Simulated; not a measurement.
# Dielectric response of Li2S (110) films, part 4 of 5

How well do thin antifluorite Li2S (110) films screen a perpendicular field?

Plane-wave DFT, PBE, built-in PAW (the session's first sound run).

So far, electron affinity, upper face (eV): step 2 (relaxing the slab, 12 atoms, units 4) 1.79; step 9 (18 atoms, units 6) 1.81; step 13 (27 atoms, units 9) 1.92.

### 17. Field on, atoms free, 27 atoms, units 9, field 0.05 V/Å

This step: plane-wave DFT, PBE, built-in PAW.

The same pair of relaxations in the field for this thickness.

input.yaml

```yaml
crystal:
  lattice:
    - [4.04465079, 0.0, 0.0]
    - [0.0, 5.72, 0.0]
    - [0.0, 0.0, 34.1786031535]
  atoms:
    - { symbol: S, position: [0.5, 0.5, 0.2656653126] }
    - { symbol: Li, position: [0.0, 0.7228498754, 0.2678883411] }
    - { symbol: Li, position: [0.0, 0.2771501246, 0.2678883411] }
    - { symbol: S, position: [0.0, 0.0, 0.3218975195] }
    - { symbol: Li, position: [0.5, 0.2521726869, 0.3231142437] }
    - { symbol: Li, position: [0.5, 0.7478273131, 0.3231142437] }
    - { symbol: S, position: [0.5, 0.5, 0.3825142011] }
    - { symbol: Li, position: [0.0, 0.7492859523, 0.3819613431] }
    - { symbol: Li, position: [0.0, 0.2507140477, 0.3819613431] }
    - { symbol: S, position: [0.0, 0.0, 0.4408772817] }
    - { symbol: Li, position: [0.5, 0.2500086337, 0.4410926578] }
    - { symbol: Li, position: [0.5, 0.7499913663, 0.4410926578] }
    - { symbol: S, position: [0.5, 0.5, 0.5000000003] }
    - { symbol: Li, position: [0.0, 0.7496981962, 0.4999999999] }
    - { symbol: Li, position: [0.0, 0.2503018038, 0.4999999999] }
    - { symbol: S, position: [0.0, 0.0, 0.5591227188] }
    - { symbol: Li, position: [0.5, 0.250008634, 0.558907342] }
    - { symbol: Li, position: [0.5, 0.749991366, 0.558907342] }
    - { symbol: S, position: [0.5, 0.5, 0.6174857994] }
    - { symbol: Li, position: [0.0, 0.7492859525, 0.6180386567] }
    - { symbol: Li, position: [0.0, 0.2507140475, 0.6180386567] }
    - { symbol: S, position: [0.0, 0.0, 0.6781024808] }
    - { symbol: Li, position: [0.5, 0.2521726875, 0.6768857561] }
    - { symbol: Li, position: [0.5, 0.7478273125, 0.6768857561] }
    - { symbol: S, position: [0.5, 0.5, 0.7343346873] }
    - { symbol: Li, position: [0.0, 0.7228498757, 0.7321116587] }
    - { symbol: Li, position: [0.0, 0.2771501243, 0.7321116587] }
kpoints:
  mp_grid: { grid: [6, 6, 1] }
hamiltonian:
  xc: pbe
scf:
  occupations: { method: fixed }
  convergence: { dr2_threshold: 1.0e-10 }
efield:
  axis: 3
  dipole_correction: true
  ramp_position: 0.97
  ramp_width: 0.06
  amplitude: 0.05
relax:
  f_tol: 0.0006
  max_steps: 70
output:
  write_potential: true
  write_density: true
  volumetric_format: npy
```

Started as:

```
$ dft run input.yaml --threads 4 --pin off --max-ram 12288MiB --backend cpu --events-out ev --progress --plain --runs-dir out
```

Numbers of over 12 decimals in the logs are rounded to 6 here.

The program printed:

```text
[...]
Crystal: 27 atoms, lattice volume = 790.736 Å³
Basis set: ecut = 420 eV, 15537 PW (Γ), exchange–correlation on 60×80×480 points (8 copies of the dense FFT grid, shifted against one another)
Bands: 81, of which v1, the nominal top of the filled ones, is band 54 counted from 1 (53 counted from 0)
Symmetry: 4 space group operations
k-points: 16 of 36
[...]
- { symbol: S, position: [0, 0.0, 0.559055] }
[...]
- { symbol: S, position: [0.5, 0.5, 0.617404] }
[...]
- { symbol: S, position: [0, 0.0, 0.678048] }
    - { symbol: Li, position: [0.5, 0.252150, 0.676894] }
    - { symbol: Li, position: [0.5, 0.747850, 0.676894] }
    - { symbol: S, position: [0.5, 0.5, 0.734221] }
    - { symbol: Li, position: [0, 0.722884, 0.732186] }
    - { symbol: Li, position: [0, 0.277116, 0.732186] }
[key lines of the parts left out:]
SCF converged after 5 iterations
Free energy (F): -11838.092978 eV
Fermi energy:    -1.303140 eV
Dipole field:    D = 0.024572 V/Å  (p = 0.107378 e·Å, saw-weighted, corrected)
```

It took 97 s on 4 threads of Arm Neoverse V1, shared host; peak memory 1.8 GiB.

Hardly anything moved in the relaxation; the energy changed by under 0.2 meV an atom.

The relaxation took 4 steps and lowered the energy by 4.2e-4 eV; the largest force on the free atoms ends at 1.0e-4 eV/Å.

The dipole is 0.107 e·Å, and the gap on the mesh 3.481 eV.

### 18. Relaxing in the field, 27 atoms, units 9, field -0.05 V/Å

The opposite sign, again from the field-free geometry; the difference of the two cancels what relaxes without a field.

input.yaml: that of step 17 with these lines changed.

```diff
@@ -45,3 +45,3 @@
   ramp_width: 0.06
-  amplitude: 0.05
+  amplitude: -0.05
 relax:
```

The program printed:

```text
[...]
Crystal: 27 atoms, lattice volume = 790.736 Å³
Basis set: ecut = 420 eV, 15537 PW (Γ), exchange–correlation on 60×80×480 points (8 copies of the dense FFT grid, shifted against one another)
Bands: 81, of which v1, the nominal top of the filled ones, is band 54 counted from 1 (53 counted from 0)
Symmetry: 4 space group operations
k-points: 16 of 36
[...]
- { symbol: S, position: [0, 0, 0.559186] }
[...]
- { symbol: S, position: [0.5, 0.5, 0.617556] }
[...]
- { symbol: S, position: [0, 0, 0.678148] }
    - { symbol: Li, position: [0.5, 0.252196, 0.676873] }
    - { symbol: Li, position: [0.5, 0.747804, 0.676873] }
    - { symbol: S, position: [0.5, 0.5, 0.734445] }
    - { symbol: Li, position: [0, 0.722833, 0.732034] }
    - { symbol: Li, position: [0, 0.277167, 0.732034] }
[key lines of the parts left out:]
SCF converged after 5 iterations
Free energy (F): -11838.092978 eV
Fermi energy:    -1.303140 eV
Dipole field:    D = -0.024572 V/Å  (p = -0.107378 e·Å, saw-weighted, corrected)
```

Elapsed: 1.7 min, on 4 threads; peak memory 1.8 GiB.

No atom moved by 0.005 Å in the relaxation.

The relaxation took 4 steps and lowered the energy by 4.2e-4 eV; the largest force on the free atoms ends at 1.0e-4 eV/Å.

The dipole is -0.107 e·Å, and the gap on the mesh 3.481 eV.

### 19. Response with the atoms relaxed, 27 atoms, units 9

This step: plane-wave DFT, PBE, built-in PAW; response to a field along the normal, atoms relaxed.

Numbers from this step:

| Quantity | Value |
| --- | --- |
| equivalent conductor thickness p/(ε₀AE) | 16.80 Å |
| inner field over outer field | 0.1286 |
| local ε in the middle | 7.774 |

Local field over the applied field, running mean. From the potentials at -0.05 and 0.05 V/Å; running mean over 2.022 Å, taken twice. Local field over applied field against z:

z (Å), local field over applied field and a bar:
```
      4.5      0.997 ##############################
      5.0      0.993 ##############################
      5.5      0.979 #############################
      6.0      0.944 ############################
      6.5      0.853 #########################
      7.0      0.741 ######################
      7.5      0.590 #################
      8.0      0.427 ############
      8.5      0.289 #######
      9.0      0.155 ###
      9.5      0.090 #
     10.0      0.068 
     10.5      0.089 #
     11.0      0.134 ##
     11.5      0.147 ###
     12.0      0.150 ###
     12.5      0.138 ##
     13.0      0.122 ##
     13.5      0.123 ##
     14.0      0.121 ##
     14.5      0.125 ##
     15.0      0.132 ##
     15.5      0.130 ##
     16.0      0.130 ##
     16.5      0.129 ##
     17.0      0.126 ##
     17.5      0.128 ##
     18.0      0.130 ##
     18.5      0.129 ##
     19.0      0.133 ##
     19.5      0.128 ##
     20.0      0.122 ##
     20.5      0.124 ##
     21.0      0.120 ##
     21.5      0.132 ##
     22.0      0.147 ###
     22.5      0.146 ###
     23.0      0.145 ##
     23.5      0.102 #
     24.0      0.073 
     24.5      0.079 
     25.0      0.120 ##
     25.5      0.244 ######
     26.0      0.371 ##########
     26.5      0.532 ###############
     27.0      0.693 ####################
     27.5      0.813 ########################
     28.0      0.919 ###########################
     28.5      0.971 #############################
     29.0      0.989 ##############################
     29.5      0.996 ##############################
```

The induced dipole is that of a conductor 16.80 Å thick.

### 20. Electronic ε from the series

This step: plane-wave DFT, PBE, built-in PAW; permittivity from the thickness series, atoms held.

Each added layer adds t(1 − 1/ε) to the dipole term, so the slope against thickness gives ε without a choice of where the film ends.

This step gave:

```yaml
slope: 0.7399
intercept_of_the_fit: 2.298 Å
eps_of_the_interior: 3.845
```

Table of equivalent conductor thickness by distance between the outer atoms:

| distance between the outer atoms (Å) | equivalent conductor thickness (Å) |
| --- | --- |
| 5.92 | 6.68 |
| 9.97 | 9.67 |
| 16.02 | 14.2 |

By hand, from the thinnest and the thickest film: slope = (14.152 − 6.678) / (16.018 − 5.917) = 0.740, so ε = 1/(1 − 0.740) = 3.85.

### 21. Static ε from the series

This step: plane-wave DFT, PBE, built-in PAW; permittivity from the thickness series, atoms relaxed.

The same fit for the relaxed films. The nearer its slope lies to 1, the more ε hangs on small errors.

This step gave:

```
slope                : 0.8734
intercept of the fit : 2.806 Å
ε of the interior    : 7.900
```

Equivalent conductor thickness against distance between the outer atoms:

| distance between the outer atoms (Å) | equivalent conductor thickness (Å) |
| --- | --- |
| 5.92 | 7.97 |
| 16.02 | 16.8 |

By hand, from the thinnest and the thickest film: slope = (16.797 − 7.975) / (16.018 − 5.917) = 0.873, so ε = 1/(1 − 0.873) = 7.90. One nm of such a film has the capacitance of 3.9/7.90 = 0.49 nm of SiO₂ (its equivalent oxide thickness).

### 22. The bulk crystal

This step: plane-wave DFT, PBE, built-in PAW.

System of this step: antifluorite Li2S. The structure is cubic, space group Fm-3m (No. 225). Conventional cell: a = 5.720 Å, b = 5.720 Å, c = 5.720 Å, α = 90.00°, β = 90.00°, γ = 90.00°. Nearest to S lie 8 Li at 2.48 Å. Li has 4 S at 2.48 Å nearest. Farther neighbours and most contacts between anions are not listed.

Band edges are better read in the bulk than in a thin slab, where confinement and surface states shift them. The bulk run gives them against its mean potential.

input.yaml

```yaml
crystal:
  lattice:
    - [0.0, 2.86, 2.86]
    - [2.86, 0.0, 2.86]
    - [2.86, 2.86, 0.0]
  atoms:
    - { symbol: S, position: [0.0, 0.0, 0.0] }
    - { symbol: Li, position: [0.25, 0.25, 0.25] }
    - { symbol: Li, position: [0.75, 0.75, 0.75] }
kpoints:
  mp_grid: { grid: [8, 8, 8] }
  band_path: { path: [VBM, CBM], npoints: 1 }
hamiltonian:
  xc: pbe
scf:
  occupations: { method: fixed }
  convergence: { dr2_threshold: 1.0e-09 }
output:
  eigenvalues: true
checkpoint:
  write: bulk.run
  compress: false
  write_wavefunctions: false
```

The program printed:

```text
[...]
Crystal: 3 atoms, lattice volume = 46.787 Å³
Basis set: ecut = 420 eV, 941 PW (Γ)
Bands: 10, of which v1, the nominal top of the filled ones, is band 6 counted from 1 (5 counted from 0)
Symmetry: 48 space group operations
[...]
k-points: 29 of 512
[...]
SCF iter   1: F=—  HF=-1315.506245 eV  |F-HF|=—  |Δ(HF+E_count)|=         —  Δρ=4.00e-4  dr2=8.70e-5  ethr=1.77e-3  ⟨swp⟩=4.0  Hψ=1701  notcnv=0  defer=17
[...]
SCF iter   8: F=-1315.505909 eV  HF=-1315.505909 eV  |F-HF|=2.68e-10  |Δ(HF+E_count)|=   3.70e-9  Δρ=6.83e-7  dr2=3.53e-10  ethr=8.33e-12  ⟨swp⟩=2.6  Hψ=1172  notcnv=0
SCF 1 converged in 8 iterations: F = -1315.505909 eV  dr2 = 3.53e-10
[...]
SCF converged after 8 iterations
Free energy (F): -1315.505909 eV
[...]
Internal energy: -1315.505909 eV  (E = F + TS)
E sigma→0 (E₀):  -1315.505909 eV
Fermi energy:    2.259192 eV
[...]
--- Band table (eV; the first three rows and the last of 29) ---
[...]
```

Run time: 0.76 s. Hardware: 4 threads; peak memory 0.27 GiB.

Numbers from this step:

| Property | Result |
| --- | --- |
| gap on the k-mesh | 3.398 eV |
| gap along the path | 3.398 eV |
| smallest direct gap along the path | 4.207 eV |
| gap, the smaller of path and mesh | 3.398 eV |

The gap is 3.40 eV.

### 23. Band edges against the vacuum, levels PBE

This step: plane-wave DFT, PBE, built-in PAW; band edges against the vacuum, bulk levels by PBE.

System of this step: Li2S (110), 9 units. The cell holds 27 atoms: 9 S and 18 Li. Its edges and angles: a = 4.045 Å, b = 5.720 Å, c = 34.179 Å, α = 90.0°, β = 90.0°, γ = 90.0°. It derives from Li2S (antifluorite Li2S). Vacuum lies along c.

The averaged potential in the middle of the thickest slab ties the bulk's levels to the vacuum level.

align.yaml

```yaml
surface:
  bulk: { run: bulk.run }
  slab: { run: rel9.run, axis: 3 }
  face: plus
  period: 2.02233
```

Started as:

```
$ dft align-bands align.yaml -- --threads 4 --pin off
```

The program printed:

```text
plus face
ionisation energy 5.442 eV
electron affinity 2.044 eV
  bulk: levels by pbe on the potential of pbe; from 16.08 to 18.10 Å its average varies by 0.0120 eV and climbs by +0.0000; the bulk's density to 0.32 % (its layers are strained against the bulk's: take a thicker slab or side, or run the bulk at their strain); the bulk's run parts from the cell's at basis.xc_grid
  vacuum: slopes by 0.0000 eV/Å; line-up 6.0650 eV
  the slab's own level stands +0.014 eV from the bulk's
  of the slab's run: its band edges are its mesh's, and a band can turn off it. A run with kpoints.band_path: { path: [VBM, CBM], npoints: 1 } finds the zone's
```

The job ended after 0.06 s (4 threads).

Numbers from this step:

| Property | Result |
| --- | --- |
| ionisation energy | 5.442 eV |
| electron affinity | 2.044 eV |
| slab level shift | 0.01362 eV |

Check by hand: ionisation energy less affinity, 5.44 − (2.04) = 3.40 eV, is the bulk gap at this level.

The program warns that the averaged potential varies by 0.01 eV in the slab's middle, which these edges carry as an error.

### 24. The bulk with HSE06

This step: plane-wave DFT, HSE06, built-in PAW.

System of this step: antifluorite Li2S. It takes space group Fm-3m (No. 225, cubic). Conventional cell: a = 5.720 Å, b = 5.720 Å, c = 5.720 Å, α = 90.00°, β = 90.00°, γ = 90.00°. Nearest to S lie 8 Li at 2.48 Å. Li has 4 S at 2.48 Å nearest. Farther neighbours and most contacts between anions are not listed.

A hybrid functional removes part of the gap error, and is affordable in the small bulk cell.

input.yaml, the sections that differ from step 22:

```yaml
kpoints:
  mp_grid: { grid: [6, 6, 6] }
hamiltonian:
  xc: hse06
scf:
  occupations: { method: fixed }
  convergence: { dr2_threshold: 1.0e-08 }
checkpoint:
  write: bulk-hse.run
  compress: false
  write_wavefunctions: false
# crystal, output: as in step 22
```

Started as:

```
$ dft run input.yaml --threads 4 --pin off --max-ram 12288MiB --backend cpu --events-out ev --progress --plain --runs-dir out
```

The program printed:

```text
[...]
davidson cushion auto → on  (no smearing: the cushion is to keep the highest requested band from converging to the state above it; pin scf.eigensolver.cushion to override)
Crystal: 3 atoms, lattice volume = 46.787 Å³
Basis set: ecut = 420 eV, 941 PW (Γ)
Bands: 10, of which v1, the nominal top of the filled ones, is band 6 counted from 1 (5 counted from 0)
Symmetry: 48 space group operations
[...]
k-points: 16 of 216
[...]
SCF iter   1: F=—  HF=-1315.503667 eV  |F-HF|=—  |Δ(HF+E_count)|=         —  Δρ=4.82e-4  dr2=1.49e-4  ethr=1.77e-3  ⟨swp⟩=2.0  Hψ=1246  notcnv=0
[...]
SCF iter   2: F=-1315.503681 eV  HF=-1315.503654 eV  |F-HF|=2.72e-5  |Δ(HF+E_count)|=   1.33e-5  Δρ=1.14e-4  dr2=2.18e-6  ethr=1.84e-8  ⟨swp⟩=3.1  Hψ=966  notcnv=0  defer=1
SCF 1 stopped early in 2 iterations: F = -1315.503681 eV  dr2 = 2.18e-6
[...]
Exchange kernel: α = 0.2500, screened, ω = 0.2079 Å⁻¹, Wigner–Seitz truncation, v(0) = 1046.6790 eV·Å³, q-mesh 6×6×6, nearest image of the exchange supercell L = 24.27 Å, pair-density grid 15×15×15, without the augmentation charges, whose exchange is taken in its separable form by FFT convolution over the k-point mesh (sized by the pseudopotential files, 24×24×24 at the most), smooth part of the exact exchange by density-matrix convolution
Frozen-core exchange: fock
SCF iter   1: F=—  HF=-1316.366504 eV  |F-HF|=—  |Δ(HF+E_count)|=         —  Δρ=2.48e-3  dr2=1.88e-3  ethr=1.81e-7  ⟨swp⟩=7.4  Hψ=957  notcnv=0
[...]
SCF iter   5: F=-1316.367305 eV  HF=-1316.367305 eV  |F-HF|=1.10e-7  |Δ(HF+E_count)|=   3.14e-6  Δρ=2.70e-5  dr2=1.29e-6  ethr=1.72e-8  ⟨swp⟩=3.0  Hψ=544  notcnv=0
SCF 2 stopped early in 5 iterations: F = -1316.367305 eV  dr2 = 1.29e-6
[...]
hybrid outer 1: dexx = +1.671e-3 eV, tail = 5.21e-6 eV
[...]
Frozen-core exchange: fock
SCF iter   1: F=—  HF=-1316.367337 eV  |F-HF|=—  |Δ(HF+E_count)|=         —  Δρ=1.95e-5  dr2=3.35e-7  ethr=2.17e-7  ⟨swp⟩=2.1  Hψ=386  notcnv=0
[...]
SCF iter   3: F=-1316.367337 eV  HF=-1316.367337 eV  |F-HF|=1.90e-9  |Δ(HF+E_count)|=   1.25e-7  Δρ=2.73e-6  dr2=4.91e-9  ethr=3.94e-11  ⟨swp⟩=4.1  Hψ=615  notcnv=0
SCF 3 converged in 3 iterations: F = -1316.367337 eV  dr2 = 4.91e-9
hybrid outer 2: dexx = +1.493e-7 eV, tail = 1.10e-8 eV, Δε = 1.08e-3 eV (about 5.67e-5 eV left of the loop's levels)
hybrid SCF converged: 2 outer / 8 inner (+2 warm-up), last move |dexx| = 1.49e-7 eV, tail = 1.10e-8 eV
[...]
Free energy (F): -1316.367337 eV
Frozen-core exchange: fock
[...]
Internal energy: -1316.367337 eV  (E = F + TS)
E sigma→0 (E₀):  -1316.367337 eV
Fermi energy:    1.547499 eV
[...]
--- Band table (eV; the first three rows and the last of 16) ---
[...]
```

It took 4.3 s on 4 threads; peak memory 1.1 GiB; 14 s of CPU time.

Numbers from this step:

```yaml
gap_on_the_k_mesh: 4.344 eV
```

The gap is 4.34 eV.

### 25. Band edges against the vacuum, levels HSE06

This step: plane-wave DFT, PBE, built-in PAW; band edges against the vacuum, bulk levels by HSE06.

System of this step: Li2S (110), 9 units. The cell holds 27 atoms: 9 S and 18 Li. Its edges and angles: a = 4.045 Å, b = 5.720 Å, c = 34.179 Å, α = 90.0°, β = 90.0°, γ = 90.0°. It derives from Li2S (antifluorite Li2S). Vacuum lies along c.

The same line-up with the hybrid's levels.

align.yaml

```yaml
surface:
  bulk: { run: bulk.run, levels_from: { run: bulk-hse.run } }
  slab: { run: rel9.run, axis: 3 }
  face: plus
  period: 2.02233
```

Started as:

```
$ dft align-bands align.yaml -- --threads 4 --pin off
```

The program printed:

```text
plus face
ionisation energy 6.153 eV
electron affinity 1.810 eV
  bulk: levels by hse06 on the potential of pbe; from 16.08 to 18.10 Å its average varies by 0.0120 eV and climbs by +0.0000; the bulk's density to 0.32 % (its layers are strained against the bulk's: take a thicker slab or side, or run the bulk at their strain); the bulk's run parts from the cell's at basis.xc_grid, basis.xc_grid of the levels' run
  vacuum: slopes by 0.0000 eV/Å; line-up 6.0650 eV
  of the bulk's run: of the levels' run: its band edges are its mesh's, and a band can turn off it. A run with kpoints.band_path: { path: [VBM, CBM], npoints: 1 } finds the zone's; its band edges are of a coarser mesh than the slab's or the interface's, whose density can shift them: a run under levels_from is taken as it is
[...]
```

The job ended after 0.08 s (4 threads).

Numbers from this step:

```
ionisation energy : 6.153 eV
electron affinity : 1.810 eV
```

Check by hand: ionisation energy less affinity, 6.15 − (1.81) = 4.34 eV, is the bulk gap at this level.

The program warns that the averaged potential varies by 0.01 eV in the slab's middle, which these edges carry as an error.

[end of part 4 of 5]

[Logs are printed without paths, hosts, clocks, repeated set-up lines and the standing remarks that a program may print on its own settings, such as how far it seeks lower states.]

[Hosts, paths, dates, database ids (printed as entryN), source tags and the programs' standing remarks are cut or masked in the printed files.]

[Maps of the electrostatic potential energy from the program leave out the sawtooth potential of an applied field or a dipole correction, so their vacuum need not be flat; planar profiles and work functions include it.]
